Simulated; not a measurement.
# Dielectric response of LiF (001) films, part 3 of 5

Aim: the electronic and static ε of rocksalt LiF (001) from films of several thicknesses in a field.

Plane-wave DFT, PBEsol, built-in PAW (set soft_1); PAW set soft_1 (the session's first sound run).

So far. Step 8 (Relaxing in the field, 6 atoms, field -0.05 V/Å): The dipole is -0.0134 e·Å, and the gap on the mesh 6.883 eV. Step 9 (Response with the atoms relaxed, 6 atoms, units 3): The induced dipole is that of a conductor 5.95 Å thick.

**10. Relaxation, 10 atoms, units 5**

This step: plane-wave DFT, PBEsol, built-in PAW (set soft_1); PAW set soft_1.

System of this step: LiF (001), 5 units. The cell holds 10 atoms: 5 Li and 5 F. Its edges and angles: a = 2.850 Å, b = 2.850 Å, c = 26.060 Å, α = 90.0°, β = 90.0°, γ = 90.0°. It derives from LiF (rocksalt LiF). Vacuum lies along c.

The next thickness, treated alike, so that differences show the interior and the faces cancel.

input.yaml

```yaml
crystal:
  lattice:
    - [2.84964033, 0.0, 0.0]
    - [0.0, 2.84964033, 0.0]
    - [0.0, 0.0, 26.06]
  atoms:
    - { symbol: Li, position: [0.5, 0.5, 0.3453568688] }
    - { symbol: F, position: [0.0, 0.0, 0.3453568688] }
    - { symbol: Li, position: [0.0, 0.0, 0.4226784344] }
    - { symbol: F, position: [0.5, 0.5, 0.4226784344] }
    - { symbol: Li, position: [0.5, 0.5, 0.5] }
    - { symbol: F, position: [0.0, 0.0, 0.5] }
    - { symbol: Li, position: [0.0, 0.0, 0.5773215656] }
    - { symbol: F, position: [0.5, 0.5, 0.5773215656] }
    - { symbol: Li, position: [0.5, 0.5, 0.6546431312] }
    - { symbol: F, position: [0.0, 0.0, 0.6546431312] }
kpoints:
  mp_grid: { grid: [10, 10, 1] }
hamiltonian:
  xc: pbesol
  pseudopotentials: { kind: paw, paw: { folder: soft_1 }, xc_functional: pbe }
scf:
  occupations: { method: fixed }
  convergence: { dr2_threshold: 1.0e-09 }
efield:
  axis: 3
  dipole_correction: true
  ramp_position: 0.97
  ramp_width: 0.06
relax:
  f_tol: 0.003
  max_steps: 100
output:
  write_potential: true
  write_density: true
  volumetric_format: npy
```

Run with:

```
$ dft run input.yaml --threads 4 --pin off --max-ram 8192MiB --backend cpu --events-out ev --progress --plain --runs-dir out
```

Numbers of over 12 decimals in the logs are rounded to 6 here.

Log:

```text
[...]
Crystal: 10 atoms, lattice volume = 211.619 Å³
Basis set: ecut = 420 eV, 4139 PW (Γ), exchange–correlation on 40×40×360 points (8 copies of the dense FFT grid, shifted against one another)
Bands: 35, of which v1, the nominal top of the filled ones, is band 25 counted from 1 (24 counted from 0)
Symmetry: 8 space group operations
k-points: 21 of 100
[...]
- { symbol: F, position: [0, 0.0, 0.346221] }
    - { symbol: Li, position: [0, 0.0, 0.423122] }
    - { symbol: F, position: [0.5, 0.5, 0.423597] }
    - { symbol: Li, position: [0.5, 0.5, 0.500000] }
    - { symbol: F, position: [0, 0.0, 0.500000] }
    - { symbol: Li, position: [0, 0.0, 0.576878] }
    - { symbol: F, position: [0.5, 0.5, 0.576403] }
    - { symbol: Li, position: [0.5, 0.5, 0.651274] }
    - { symbol: F, position: [0, 0.0, 0.653779] }
[key lines of the parts left out:]
SCF converged after 6 iterations
Free energy (F): -5032.434277 eV
Fermi energy:    -4.345235 eV
Dipole field:    D = 0.000000 V/Å  (p = 0.000000 e·Å, saw-weighted, corrected)
Work function:   Φ+ = 7.6824 eV   Φ− = 7.6821 eV
```

Elapsed: 12 s, on 4 threads of Arm Neoverse V2, shared host; peak memory 0.53 GiB.

Relaxation path:

```tsv
step	energy less that of the first step (eV)	largest force component (eV/Å)
1	0.0000	0.3373
2	-0.0186	0.1250
3	-0.0228	0.0332
4	-0.0239	0.0081
5	-0.0240	0.0002
```

The run keeps the 8 symmetry operations that it works with, so distortions that break them were not tested.

The atoms that moved most (Å):

```tsv
atom	dx	dy	dz	length
Li1	0.000	0.000	0.088	0.088
Li9	0.000	0.000	-0.088	0.088
F8	0.000	0.000	-0.024	0.024
F4	0.000	0.000	0.024	0.024
F2	0.000	0.000	0.023	0.023
F10	0.000	0.000	-0.023	0.023
Li7	0.000	0.000	-0.012	0.012
Li3	0.000	0.000	0.012	0.012
```

The relaxation took 5 steps and lowered the energy by 0.024 eV; the largest force on the free atoms ends at 2.2e-4 eV/Å.

The gap is 6.98 eV, with the valence edge 7.68 eV and the conduction edge 0.70 eV under the upper vacuum level.

**11. Single point on the relaxed film, 10 atoms, units 5**

The next thickness, treated alike, so that differences show the interior and the faces cancel.

input.yaml, the sections that differ from step 10:

```yaml
crystal:
  lattice:
    - [2.84964033, 0.0, 0.0]
    - [0.0, 2.84964033, 0.0]
    - [0.0, 0.0, 26.06]
  atoms:
    - { symbol: Li, position: [0.5, 0.5, 0.3487256922] }
    - { symbol: F, position: [0.0, 0.0, 0.3462205632] }
    - { symbol: Li, position: [0.0, 0.0, 0.4231216134] }
    - { symbol: F, position: [0.5, 0.5, 0.4235968664] }
    - { symbol: Li, position: [0.5, 0.5, 0.4999999999] }
    - { symbol: F, position: [0.0, 0.0, 0.4999999997] }
    - { symbol: Li, position: [0.0, 0.0, 0.576878386] }
    - { symbol: F, position: [0.5, 0.5, 0.5764031324] }
    - { symbol: Li, position: [0.5, 0.5, 0.6512743094] }
    - { symbol: F, position: [0.0, 0.0, 0.6537794373] }
output:
  eigenvalues: true
  write_potential: true
  write_density: true
  volumetric_format: npy
  elf: true
# kpoints, hamiltonian, scf, efield: as in step 10
# relax: removed
```

Log:

```text
[...]
Crystal: 10 atoms, lattice volume = 211.619 Å³
Basis set: ecut = 420 eV, 4139 PW (Γ)
Bands: 35, of which v1, the nominal top of the filled ones, is band 25 counted from 1 (24 counted from 0)
Symmetry: 8 space group operations
k-points: 21 of 100
[...]
k-point 1: bands = [... 21 lower, -4.5839, -4.4850, -4.4805, -4.4222, 2.8203, 2.8351, 3.6940, 4.3463, ... 6 higher]
  k-point 2: bands = [... 21 lower, -4.5812, -4.5667, -4.4420, -4.4020, 3.3437, 3.3540, 4.2438, 4.8846, ... 6 higher]
  k-point 20: bands = [... 21 lower, -5.4212, -5.3856, -4.7487, -4.7385, 10.1412, 10.1418, 10.1733, 10.1733, ... 6 higher]
[key lines of the parts left out:]
SCF converged after 11 iterations
Free energy (F): -5032.434431 eV
Fermi energy:    -4.345097 eV
Dipole field:    D = 0.000000 V/Å  (p = 0.000000 e·Å, saw-weighted, corrected)
Work function:   Φ+ = 7.6823 eV   Φ− = 7.6821 eV
```

The job ended after 4.2 s (4 threads; peak memory 0.54 GiB).

The gap is 6.99 eV, with the valence edge 7.68 eV and the conduction edge 0.70 eV under the upper vacuum level.

**12. Single point, 10 atoms, units 5, field 0.05 V/Å**

Changes to input.yaml since step 11:

```diff
@@ -23,3 +23,3 @@
   occupations: { method: fixed }
-  convergence: { dr2_threshold: 1.0e-09 }
+  convergence: { dr2_threshold: 1.0e-10 }
 efield:
@@ -29,4 +29,4 @@
   ramp_width: 0.06
+  amplitude: 0.05
 output:
-  eigenvalues: true
   write_potential: true
@@ -34,2 +34 @@
   volumetric_format: npy
-  elf: true
```

Log:

```text
[...]
Crystal: 10 atoms, lattice volume = 211.619 Å³
Basis set: ecut = 420 eV, 4139 PW (Γ)
Bands: 35, of which v1, the nominal top of the filled ones, is band 25 counted from 1 (24 counted from 0)
Symmetry: 8 space group operations
k-points: 21 of 100
[...]
k-point 0: bands = [... 21 lower, -4.5429, -4.5429, -4.3814, -4.3814, 2.4581, 2.8334, 3.3981, 4.2443, ... 6 higher]
  k-point 1: bands = [... 21 lower, -4.5693, -4.5301, -4.4547, -4.3692, 2.6368, 3.0117, 3.5825, 4.4267, ... 6 higher]
  k-point 2: bands = [... 21 lower, -4.6127, -4.5221, -4.5003, -4.3372, 3.1601, 3.5312, 4.1304, 4.9659, ... 6 higher]
  k-point 20: bands = [... 21 lower, -5.4037, -5.3859, -4.8390, -4.6482, 10.0015, 10.1254, 10.1254, 10.2375, ... 6 higher]
[key lines of the parts left out:]
SCF converged after 11 iterations
Free energy (F): -5032.434742 eV
Fermi energy:    -4.249668 eV
Dipole field:    D = 0.010609 V/Å  (p = 0.012407 e·Å, saw-weighted, corrected)
```

Run time: 4.4 s. Hardware: 4 threads; peak memory 0.52 GiB; 17 s of CPU time.

The dipole is 0.0124 e·Å, and the gap on the mesh 6.708 eV.

**13. Atoms held, 10 atoms, units 5, field -0.05 V/Å**

Changes to input.yaml since step 12:

```diff
@@ -29,3 +29,3 @@
   ramp_width: 0.06
-  amplitude: 0.05
+  amplitude: -0.05
 output:
```

Log:

```text
[...]
Crystal: 10 atoms, lattice volume = 211.619 Å³
Basis set: ecut = 420 eV, 4139 PW (Γ)
Bands: 35, of which v1, the nominal top of the filled ones, is band 25 counted from 1 (24 counted from 0)
Symmetry: 8 space group operations
k-points: 21 of 100
[...]
k-point 0: bands = [... 21 lower, -4.5429, -4.5429, -4.3814, -4.3814, 2.4581, 2.8334, 3.3981, 4.2443, ... 6 higher]
  k-point 1: bands = [... 21 lower, -4.5693, -4.5301, -4.4547, -4.3692, 2.6368, 3.0117, 3.5825, 4.4267, ... 6 higher]
  k-point 2: bands = [... 21 lower, -4.6127, -4.5221, -4.5003, -4.3372, 3.1601, 3.5312, 4.1304, 4.9659, ... 6 higher]
  k-point 20: bands = [... 21 lower, -5.4037, -5.3859, -4.8390, -4.6482, 10.0015, 10.1254, 10.1254, 10.2375, ... 6 higher]
[key lines of the parts left out:]
SCF converged after 11 iterations
Free energy (F): -5032.434742 eV
Fermi energy:    -4.249668 eV
Dipole field:    D = -0.010609 V/Å  (p = -0.012407 e·Å, saw-weighted, corrected)
```

It took 4.2 s on 4 threads; peak memory 0.52 GiB; 16 s of CPU time.

The dipole is -0.0124 e·Å, and the gap on the mesh 6.708 eV.

**14. Response with the atoms held, 10 atoms, units 5**

This step: plane-wave DFT, PBEsol, built-in PAW (set soft_1); response to a field along the normal, atoms held; PAW set soft_1.

Local field over the applied field, running mean. From the potentials at -0.05 and 0.05 V/Å; running mean over 2.015 Å, taken twice. Table of local field over applied field by z:

z (Å), local field over applied field and a bar from the least value:
```
      4.5      1.000 ##############################
      5.0      0.999 ##############################
      5.5      0.996 ##############################
      6.0      0.986 #############################
      6.5      0.959 ############################
      7.0      0.901 ########################
      7.5      0.808 ###################
      8.0      0.693 #############
      8.5      0.584 #######
      9.0      0.508 ##
      9.5      0.472 
     10.0      0.466 
     10.5      0.472 
     11.0      0.478 #
     11.5      0.480 #
     12.0      0.481 #
     12.5      0.480 #
     13.0      0.480 #
     13.5      0.480 #
     14.0      0.481 #
     14.5      0.480 #
     15.0      0.478 #
     15.5      0.473 
     16.0      0.467 
     16.5      0.470 
     17.0      0.502 ##
     17.5      0.573 ######
     18.0      0.679 ############
     18.5      0.794 ##################
     19.0      0.891 ########################
     19.5      0.954 ###########################
     20.0      0.984 #############################
     20.5      0.995 ##############################
     21.0      0.999 ##############################
     21.5      1.000 ##############################
     22.0      1.000 ##############################
```

The induced dipole is that of a conductor 5.53 Å thick.

**15. Field on, atoms free, 10 atoms, units 5, field 0.05 V/Å**

This step: plane-wave DFT, PBEsol, built-in PAW (set soft_1); PAW set soft_1.

The same pair of relaxations in the field for this thickness.

Changes to input.yaml since step 13:

```diff
@@ -29,3 +29,6 @@
   ramp_width: 0.06
-  amplitude: -0.05
+  amplitude: 0.05
+relax:
+  f_tol: 0.0006
+  max_steps: 70
 output:
```

Log:

```text
[...]
Crystal: 10 atoms, lattice volume = 211.619 Å³
Basis set: ecut = 420 eV, 4139 PW (Γ), exchange–correlation on 40×40×360 points (8 copies of the dense FFT grid, shifted against one another)
Bands: 35, of which v1, the nominal top of the filled ones, is band 25 counted from 1 (24 counted from 0)
Symmetry: 8 space group operations
k-points: 21 of 100
[...]
- { symbol: Li, position: [0.5, 0.5, 0.348796] }
    - { symbol: F, position: [0, 0.0, 0.346130] }
    - { symbol: Li, position: [0, 0.0, 0.423183] }
    - { symbol: F, position: [0.5, 0.5, 0.423542] }
    - { symbol: Li, position: [0.5, 0.5, 0.500069] }
    - { symbol: F, position: [0, 0.0, 0.499940] }
    - { symbol: Li, position: [0, 0.0, 0.576941] }
    - { symbol: F, position: [0.5, 0.5, 0.576353] }
    - { symbol: Li, position: [0.5, 0.5, 0.651354] }
    - { symbol: F, position: [0, 0.0, 0.653693] }
[key lines of the parts left out:]
SCF converged after 5 iterations
Free energy (F): -5032.434808 eV
Fermi energy:    -4.327355 eV
Dipole field:    D = 0.018158 V/Å  (p = 0.021236 e·Å, saw-weighted, corrected)
```

Run time: 9.3 s. Hardware: 4 threads; peak memory 0.51 GiB.

No atom moved by 0.005 Å in the relaxation.

The relaxation took 4 steps and lowered the energy by 2.2e-4 eV; the largest force on the free atoms ends at 4.0e-4 eV/Å.

The dipole is 0.0212 e·Å, and the gap on the mesh 6.880 eV.

**16. Relaxing in the field, 10 atoms, units 5, field -0.05 V/Å**

The opposite sign, again from the field-free geometry; the difference of the two cancels what relaxes without a field.

Changes to input.yaml since step 15:

```diff
@@ -29,3 +29,3 @@
   ramp_width: 0.06
-  amplitude: 0.05
+  amplitude: -0.05
 relax:
```

Log:

```text
[...]
Crystal: 10 atoms, lattice volume = 211.619 Å³
Basis set: ecut = 420 eV, 4139 PW (Γ), exchange–correlation on 40×40×360 points (8 copies of the dense FFT grid, shifted against one another)
Bands: 35, of which v1, the nominal top of the filled ones, is band 25 counted from 1 (24 counted from 0)
Symmetry: 8 space group operations
k-points: 21 of 100
[...]
- { symbol: Li, position: [0.5, 0.5, 0.348646] }
    - { symbol: F, position: [0, 0.0, 0.346307] }
    - { symbol: Li, position: [0, 0.0, 0.423059] }
    - { symbol: F, position: [0.5, 0.5, 0.423647] }
    - { symbol: Li, position: [0.5, 0.5, 0.499931] }
    - { symbol: F, position: [0, 0.0, 0.500060] }
    - { symbol: Li, position: [0, 0.0, 0.576817] }
    - { symbol: F, position: [0.5, 0.5, 0.576458] }
    - { symbol: Li, position: [0.5, 0.5, 0.651204] }
    - { symbol: F, position: [0, 0.0, 0.653870] }
[key lines of the parts left out:]
SCF converged after 5 iterations
Free energy (F): -5032.434808 eV
Fermi energy:    -4.327355 eV
Dipole field:    D = -0.018158 V/Å  (p = -0.021236 e·Å, saw-weighted, corrected)
```

The job ended after 9.4 s (4 threads; peak memory 0.51 GiB; 36 s of CPU time).

No atom moved by 0.005 Å in the relaxation.

The relaxation took 4 steps and lowered the energy by 2.2e-4 eV; the largest force on the free atoms ends at 4.0e-4 eV/Å.

The dipole is -0.0212 e·Å, and the gap on the mesh 6.880 eV.

**17. Response with the atoms relaxed, 10 atoms, units 5**

This step: plane-wave DFT, PBEsol, built-in PAW (set soft_1); response to a field along the normal, atoms relaxed; PAW set soft_1.

Local field over the applied field, running mean. From the potentials at -0.05 and 0.05 V/Å; running mean over 2.015 Å, taken twice. Local field over applied field against z:

```tsv
z (Å)	local field over applied field
5	0.999
6	0.983
7	0.807
8	0.480
9	0.200
10	0.0606
11	0.0819
12	0.123
13	0.118
14	0.122
15	0.0857
16	0.0635
17	0.185
18	0.454
19	0.792
20	0.981
21	0.999
22	1.000
```

The induced dipole is that of a conductor 9.46 Å thick.

**18. Relaxing the film, 16 atoms, units 8**

This step: plane-wave DFT, PBEsol, built-in PAW (set soft_1); PAW set soft_1.

System of this step: LiF (001), 8 units. The cell holds 16 atoms: 8 Li and 8 F. Its edges and angles: a = 2.850 Å, b = 2.850 Å, c = 32.105 Å, α = 90.0°, β = 90.0°, γ = 90.0°. It derives from LiF (rocksalt LiF). Vacuum lies along c.

The next thickness, treated alike, so that differences show the interior and the faces cancel.

input.yaml

```yaml
crystal:
  lattice:
    - [2.84964033, 0.0, 0.0]
    - [0.0, 2.84964033, 0.0]
    - [0.0, 0.0, 32.105]
  atoms:
    - { symbol: Li, position: [0.5, 0.5, 0.2803301666] }
    - { symbol: F, position: [0.0, 0.0, 0.2803301666] }
    - { symbol: Li, position: [0.0, 0.0, 0.3430929762] }
    - { symbol: F, position: [0.5, 0.5, 0.3430929762] }
    - { symbol: Li, position: [0.5, 0.5, 0.4058557857] }
    - { symbol: F, position: [0.0, 0.0, 0.4058557857] }
    - { symbol: Li, position: [0.0, 0.0, 0.4686185952] }
    - { symbol: F, position: [0.5, 0.5, 0.4686185952] }
    - { symbol: Li, position: [0.5, 0.5, 0.5313814048] }
    - { symbol: F, position: [0.0, 0.0, 0.5313814048] }
    - { symbol: Li, position: [0.0, 0.0, 0.5941442143] }
    - { symbol: F, position: [0.5, 0.5, 0.5941442143] }
    - { symbol: Li, position: [0.5, 0.5, 0.6569070238] }
    - { symbol: F, position: [0.0, 0.0, 0.6569070238] }
    - { symbol: Li, position: [0.0, 0.0, 0.7196698334] }
    - { symbol: F, position: [0.5, 0.5, 0.7196698334] }
kpoints:
  mp_grid: { grid: [10, 10, 1] }
hamiltonian:
  xc: pbesol
  pseudopotentials: { kind: paw, paw: { folder: soft_1 }, xc_functional: pbe }
scf:
  occupations: { method: fixed }
  convergence: { dr2_threshold: 1.0e-09 }
efield:
  axis: 3
  dipole_correction: true
  ramp_position: 0.97
  ramp_width: 0.06
relax:
  f_tol: 0.003
  max_steps: 100
output:
  write_potential: true
  write_density: true
  volumetric_format: npy
```

Log:

```text
[...]
Crystal: 16 atoms, lattice volume = 260.707 Å³
Basis set: ecut = 420 eV, 5135 PW (Γ), exchange–correlation on 40×40×432 points (8 copies of the dense FFT grid, shifted against one another)
Bands: 56, of which v1, the nominal top of the filled ones, is band 40 counted from 1 (39 counted from 0)
Symmetry: 8 space group operations
k-points: 21 of 100
[...]
- { symbol: F, position: [0.5, 0.5, 0.468935] }
    - { symbol: Li, position: [0.5, 0.5, 0.531079] }
    - { symbol: F, position: [0, 0.0, 0.531065] }
    - { symbol: Li, position: [0, 0.0, 0.593160] }
    - { symbol: F, position: [0.5, 0.5, 0.593228] }
    - { symbol: Li, position: [0.5, 0.5, 0.655622] }
    - { symbol: F, position: [0, 0.0, 0.655217] }
    - { symbol: Li, position: [0, 0.0, 0.715987] }
    - { symbol: F, position: [0.5, 0.5, 0.718027] }
[key lines of the parts left out:]
SCF converged after 7 iterations
Free energy (F): -8052.116790 eV
Fermi energy:    -3.346629 eV
Dipole field:    D = -0.000000 V/Å  (p = -0.000000 e·Å, saw-weighted, corrected)
Work function:   Φ+ = 7.6833 eV   Φ− = 7.6834 eV
```

It took 27 s on 4 threads; peak memory 0.71 GiB; 1.7 min of CPU time.

The steps of the relaxation:

```tsv
step	energy less that of the first step (eV)	largest force component (eV/Å)
1	0.0000	0.3373
2	-0.0191	0.1219
3	-0.0244	0.0348
4	-0.0258	0.0032
5	-0.0259	0.0015
```

Forces are held to the 8 operations that the run works with; a distortion that breaks them can't arise in this run.

The atoms that moved most (Å):

```tsv
atom	dx	dy	dz	length
Li15	0.000	0.000	-0.118	0.118
Li1	0.000	0.000	0.118	0.118
F4	0.000	0.000	0.054	0.054
F14	0.000	0.000	-0.054	0.054
F2	0.000	0.000	0.053	0.053
F16	0.000	0.000	-0.053	0.053
Li13	0.000	0.000	-0.041	0.041
Li3	0.000	0.000	0.041	0.041
```

Running mean over 2.015 Å of the planar mean; the ramp of the sawtooth is left out. The electron's electrostatic potential energy less the highest filled level by z:

```tsv
z (Å)	electron's electrostatic potential energy less the highest filled level (eV)
3.5	7.68
4.0	7.68
4.5	7.68
5.0	7.68
5.5	7.68
6.0	7.68
6.5	7.67
7.0	7.59
7.5	7.11
8.0	4.65
8.5	1.64
9.0	0.733
9.5	0.500
10.0	0.300
10.5	0.347
11.0	0.448
11.5	0.445
12.0	0.382
12.5	0.445
13.0	0.504
13.5	0.463
14.0	0.374
14.5	0.433
15.0	0.495
15.5	0.459
16.0	0.376
16.5	0.436
17.0	0.495
17.5	0.456
18.0	0.372
18.5	0.439
19.0	0.503
19.5	0.468
20.0	0.384
20.5	0.427
21.0	0.455
21.5	0.377
22.0	0.283
22.5	0.451
23.0	0.670
23.5	1.27
24.0	3.93
24.5	6.81
25.0	7.55
25.5	7.66
26.0	7.68
26.5	7.68
27.0	7.68
27.5	7.68
28.0	7.68
28.5	7.68
```

The relaxation took 5 steps and lowered the energy by 0.026 eV; the largest force on the free atoms ends at 0.0015 eV/Å.

The gap is 6.99 eV, with the valence edge 7.68 eV and the conduction edge 0.70 eV under the upper vacuum level.

**19. Comparing the runs**

Times are for 4 threads of Arm Neoverse V2, shared host. The series side by side:

```tsv
no.	units	gap by band count (eV)	ionisation energy, upper face (eV)	electron affinity, upper face (eV)	time	memory (GiB)
1	3	6.942	7.663	0.7203	7.2 s	0.41
2	5	6.985	7.682	0.6976	12 s	0.53
3	8	6.988	7.683	0.6957	27 s	0.71
```

The valence density, planar mean (3) oscillates, so the rows of the table below give means over windows of 1 Å about each position, cut where the curve ends. Its maxima inside the range that stand out by 2 % of the span (Å: e/Å³): 9.0: 1.50, 11.0: 1.55, 13.1: 1.50. Its minima: 10.0: 0.111, 12.0: 0.111.

The runs together. Valence density, planar mean against z; means over each step:

```tsv
z (Å)	3 (e/Å³)	5 (e/Å³)	8 (e/Å³)
6	8.8e-5	8.4e-5	7.6e-5
7	0.00237	0.00226	0.00205
8	0.0940	0.0888	0.0802
9	1.02	1.02	1.01
10	0.209	0.212	0.223
11	1.02	1.02	1.01
12	0.205	0.214	0.216
13	1.03	1.02	1.02
14	0.106	0.216	0.215
15	0.00267	1.01	1.01
16	9.7e-5	0.218	0.223
17	3.8e-6	1.01	1.01
18	0	0.115	0.217
19	0	0.00275	1.02
20	0	1.0e-4	0.222
21	0	4.0e-6	1.01
```

(Continued in part 4 of 5.)

[Logs are printed without paths, hosts, clocks, repeated set-up lines and the standing remarks that a program may print on its own settings, such as how far it seeks lower states.]

[Hosts, paths, dates, database ids (printed as entryN), source tags and the programs' standing remarks are cut or masked in the printed files.]

[Maps of the electrostatic potential energy from the program leave out the sawtooth potential of an applied field or a dipole correction, so their vacuum need not be flat; planar profiles and work functions include it.]
